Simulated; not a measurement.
# Gate voltage and quantum capacitance of an electron-doped Bi₂Te₃ quintuple layer between two gates

A single quintuple layer of Bi₂Te₃ sits midway between two like gates, each across a few ångströms of vacuum. With gates this close, as in an idealised double-layer transistor, filling the band may cost as much voltage as building the field. The task is to find the geometric and the quantum capacitance, and the change of gate voltage that raises the electron density from $n_1$ to $n_2$.

| quantity | symbol | value | unit | origin |
| --- | --- | --- | --- | --- |
| distance from the outermost atoms to the gate's charge plane | $g$ | 5.000 | Å | computed [1] |
| distance between the sheet's outer atomic planes | $t$ | 7.569 | Å | computed [1] |
| dipole of a cell per unit field along the normal, free Bi₂Te₃ quintuple layer monolayer, atoms held, small fields | $\alpha_a$ | 0.9035 | e Å²/V | computed [2] |
| area of its cell | $A_a$ | 16.41 | Å² | computed [2] |
| electronic temperature of the charged runs, k_BT | $k_BT$ | 0.02585 | eV | computed [1] |
| lower density of electrons | $n_1$ | 1.000×10¹³ | cm⁻² | computed [1] |
| higher density | $n_2$ | 3.000×10¹³ | cm⁻² | computed [1] |
| valleys at Γ | $g_v$ | 1 | – | from the symmetry of the zone |
| step in k from the conduction edge at Γ, first direction | $q_{x}$ | 0.05208 | 1/Å | computed [1] |
| change of the band energy over it | $\delta_{x}$ | 0.09790 | eV | computed [1] |
| step in k from the conduction edge at Γ, second direction | $q_{y}$ | 0.06014 | 1/Å | computed [1] |
| change of the band energy over it | $\delta_{y}$ | 0.1268 | eV | computed [1] |
| distance of the next valley of that band from the edge, along the path | $\Delta_{next}$ | 0.48 | eV | computed [1] |

[1] Computed: unnamed code, plane-wave DFT, PBE-D3(BJ), built-in PAW.

[2] Computed: unnamed code, plane-wave DFT, PBE-D3(BJ), built-in PAW; response to a field along the normal, atoms held.

Constants: $\hbar^2/2m_0$ = 3.81 eV Å²; $e$ = 1.6022×10⁻¹⁹ C; $\varepsilon_0$ = 8.8542×10⁻¹² F/m.

## A student's solution (contains a mistake)

The density-of-states mass follows from the two band steps at Γ:

$$m_1=\frac{(\hbar^2/2m_0)\,q_xq_y}{\sqrt{\delta_x\delta_y}}=\frac{3.81\times0.05208\times0.06014}{\sqrt{0.09790\times0.1268}}=0.107\ (\text{in units of }m_0).$$

With $\pi\hbar^2=2\pi m_0\,(\hbar^2/2m_0)$ and 1 Å⁻² = 10¹⁶ cm⁻²,

$$D=\frac{g_vm_1}{\pi\hbar^2}=\frac{1\times0.107}{2\pi\times3.81}\times10^{16}=4.470\times10^{13}\ \text{eV}^{-1}\,\text{cm}^{-2}.$$

One factor $e$ is absorbed by the electronvolt, and 1 F = 10⁶ µF:

$$C_q=1.6022\times10^{-19}\times4.470\times10^{13}\times10^{6}=7.16\ \text{µF/cm}^2.$$

For the geometry, the vacuum permittivity in atomic-scale units is

$$\tilde\varepsilon_0=\frac{8.8542\times10^{-12}}{1.6022\times10^{-19}}\times10^{-10}=0.005526\ e/(\text{V Å}),$$

$$d_v=5.000+\frac{7.569}{2}-\frac12\,\frac{0.9035}{0.005526\times16.41}=3.803\ \text{Å},$$

$$C_g=\frac{2\varepsilon_0}{d_v}=\frac{2\times8.8542\times10^{-12}}{3.803\times10^{-10}}\times100=4.656\ \text{µF/cm}^2,$$

where the factor 100 turns F/m² into µF/cm². The layer stores charge in both ways, so

$$C=C_g+C_q=4.656+7.16=11.82\ \text{µF/cm}^2.$$

## Tutor's comment: the voltages add

Everything down to $C_g$ is right; the last line is wrong. The same added electrons build the field and fill the band. There is one charge and there are two voltage drops, which is a series connection.

The result itself gives a warning: it is more than twice $C_g$, although in this model the cost of filling a band can only lower the capacitance. A limiting case shows the same. A metal sheet with a very large $D$ must return $C=C_g$, whereas the sum grows without bound.

## Where the two drops come from

The gate voltage shifts the electrostatic potential of the layer and also its Fermi level against the bands:

$$dV=\frac{e\,dn}{C_g}+\frac{d\mu}{e}.$$

By symmetry each gate takes half the field lines, so the field in either gap is $F=en/2\varepsilon_0$. A field $F$ across the whole sheet induces a dipole that cancels a drop $F\ell$, with $\ell=\alpha_a/(\varepsilon_0A_a)$. Carriers assumed to lie on the mid-plane send their field through half the layer, which cancels $F\ell/2$. The drop is then $Fd_v$ with $d_v=g+t/2-\ell/2$, and $C_g=2\varepsilon_0/d_v$. Here $\ell$ exceeds $t$, because the electron clouds reach beyond the outer nuclei; hence $d_v$ is shorter than the gap $g$.

For the second drop, the bands are assumed rigid and parabolic. A circle of radius $k$ holds $g_sg_vk^2/4\pi$ electrons per area; with $E=\hbar^2k^2/2m$ and $g_s=2$ this gives the constant $D$ used above. Integrating $D$ times the Fermi function gives $n=Dk_BT\ln[1+\exp(\mu/k_BT)]$, or

$$\mu=k_BT\ln\!\left[\exp\!\left(\frac{n}{Dk_BT}\right)-1\right].$$

When $n\gg Dk_BT$, this becomes $\mu=n/D$, so that $C_q=e^2D$ and $1/C=1/C_g+1/C_q$.

## The working from the point of error

With $Dk_BT=1.155\times10^{12}$ cm⁻², the exponents are 8.654 and 25.96, well inside the degenerate limit:

$$\mu_1=0.02585\,\ln(e^{8.654}-1)=0.224\ \text{eV},$$

$$\mu_2=0.02585\,\ln(e^{25.96}-1)=0.671\ \text{eV}.$$

The voltage change, in magnitude, is

$$\Delta V=\frac{1.6022\times10^{-19}\times2.000\times10^{13}}{4.656\times10^{-6}}+(0.671-0.224)=0.688+0.447=1.135\ \text{V},$$

and the mean capacitance is

$$C=\frac{3.204\times10^{-6}}{1.135}\times10^{6}=2.823\ \text{µF/cm}^2.$$

## Against the charged sheet with explicit gates

The reference is a self-consistent PBE-D3(BJ) calculation of the charged sheet, not a measurement. Its capacitance is the same charge divided by its voltage, so the first two rows are one test.

| quantity | this estimate | held against | unit | estimate less reference |
| --- | --- | --- | --- | --- |
| change of gate voltage; reference: self-consistent runs of the charged sheet with explicit gate | 1.135 | 0.7714 (a) | V | +0.364 (+47 %) |
| mean capacitance | 2.823 | 4.154 (a) | µF/cm² | −1.33 (−32 %) |
| geometric capacitance alone, for contrast | 4.656 | 4.154 (a) | µF/cm² | +0.502 (+12.1 %) |

(a) Full calculation, as in [1].

The estimate of the voltage is too high by 0.364 V. If the geometric part of 0.688 V is right, the reference leaves only about 0.08 V for the Fermi level, against 0.447 V here. The full calculation does show a rise of the Fermi level of roughly 0.09 eV. The geometric part is therefore sound, and nearly the whole miss lies in the filling of the band.

**The band flattens (shown).** The mass was taken from the lowest 0.1 eV or so of the band. Further out the computed band leaves the parabola: along the first direction it is nearly flat from roughly 0.2 eV above the edge. A circle that holds the higher density has the radius $k=\sqrt{2\pi n_2}$, about 0.14 Å⁻¹, which lies in this flat part.

Where the band is flat, many states fit into little energy, and the Fermi level hardly climbs. Between the two densities the mean density of states in the full calculation is about five times the $D$ used here.

**The second valley (ruled out).** The estimate puts $\mu_2$ beyond the valley at 0.48 eV. In the full calculation the Fermi level at the higher density is only about 0.26 eV above the edge, so that valley stays practically empty.

The series law itself survives this test. What fails is the constant density of states put into it.

With about five times the density of states, the quantum capacitance between the two densities is several times $C_g$. This is why the reference lies only a little below the geometric capacitance.

The model's answer is therefore 4.656 and 7.16 µF/cm² for the two capacitances and 1.135 V for the change of voltage. The geometric value stands. The quantum capacitance belongs to the lowest part of the band only, and the voltage built on it is too high; the full calculation gives 0.7714 V. Both calculations leave out spin-orbit coupling, which is strong in Bi₂Te₃ and reshapes the band edge at Γ, so neither voltage should be taken over for a real device.

## Rule of thumb

A single parabolic valley gives about 7 µF/cm² of quantum capacitance for each tenth of the free-electron mass, in series with the geometric value. Where the two are comparable, band filling takes a large share of the voltage. The rule needs a Fermi level several $k_BT$ inside the band, still below the next valley and within the parabolic range. Here the last condition fails: at the lower density the band already lies below the parabola, and at the higher one it is nearly flat.

Wall times in the study that this comes from, which may hold more runs than are used here (PBE-D3(BJ), Bi2Te3, 5 atoms, cutoff 420 eV), on shared hosts:

| run | charge | k-mesh | hardware | runs | wall time |
| --- | --- | --- | --- | --- | --- |
| SCF, bands and DOS | 0 | 36×36×1 | 4 threads of Intel Xeon Platinum 8488C (Sapphire Rapids) | 1 | 2.2 min |
| SCF | -0.016414 | 36×36×1 | 4 threads of Intel Xeon Platinum 8488C (Sapphire Rapids) | 1 | 2.2 min |
| SCF | -0.049244 | 36×36×1 | 4 threads of Intel Xeon Platinum 8488C (Sapphire Rapids) | 1 | 2.1 min |
| SCF | -0.098488 | 36×36×1 | 4 threads of Intel Xeon Platinum 8488C (Sapphire Rapids) | 1 | 2.1 min |
| SCF | -0.164146 | 36×36×1 | 4 threads of Intel Xeon Platinum 8488C (Sapphire Rapids) | 1 | 1.9 min |
| SCF | +0.016414 | 36×36×1 | 4 threads of Intel Xeon Platinum 8488C (Sapphire Rapids) | 1 | 2 min |
| SCF | +0.049244 | 36×36×1 | 4 threads of Intel Xeon Platinum 8488C (Sapphire Rapids) | 1 | 1.9 min |
| SCF, bands and DOS | +0.098488 | 36×36×1 | 4 threads of Intel Xeon Platinum 8488C (Sapphire Rapids) | 1 | 2.1 min |
| SCF, bands and DOS | +0.164146 | 36×36×1 | 4 threads of Intel Xeon Platinum 8488C (Sapphire Rapids) | 1 | 2.4 min |
| SCF, bands and DOS | 0 | 12×12×1 | 4 threads of Intel Xeon 6975P-C (Granite Rapids) | 2 | 17 to 18 s each |
| SCF and bands | 0 | 12×12×1 | 4 threads of Intel Xeon 6975P-C (Granite Rapids) | 4 | 12 s each |
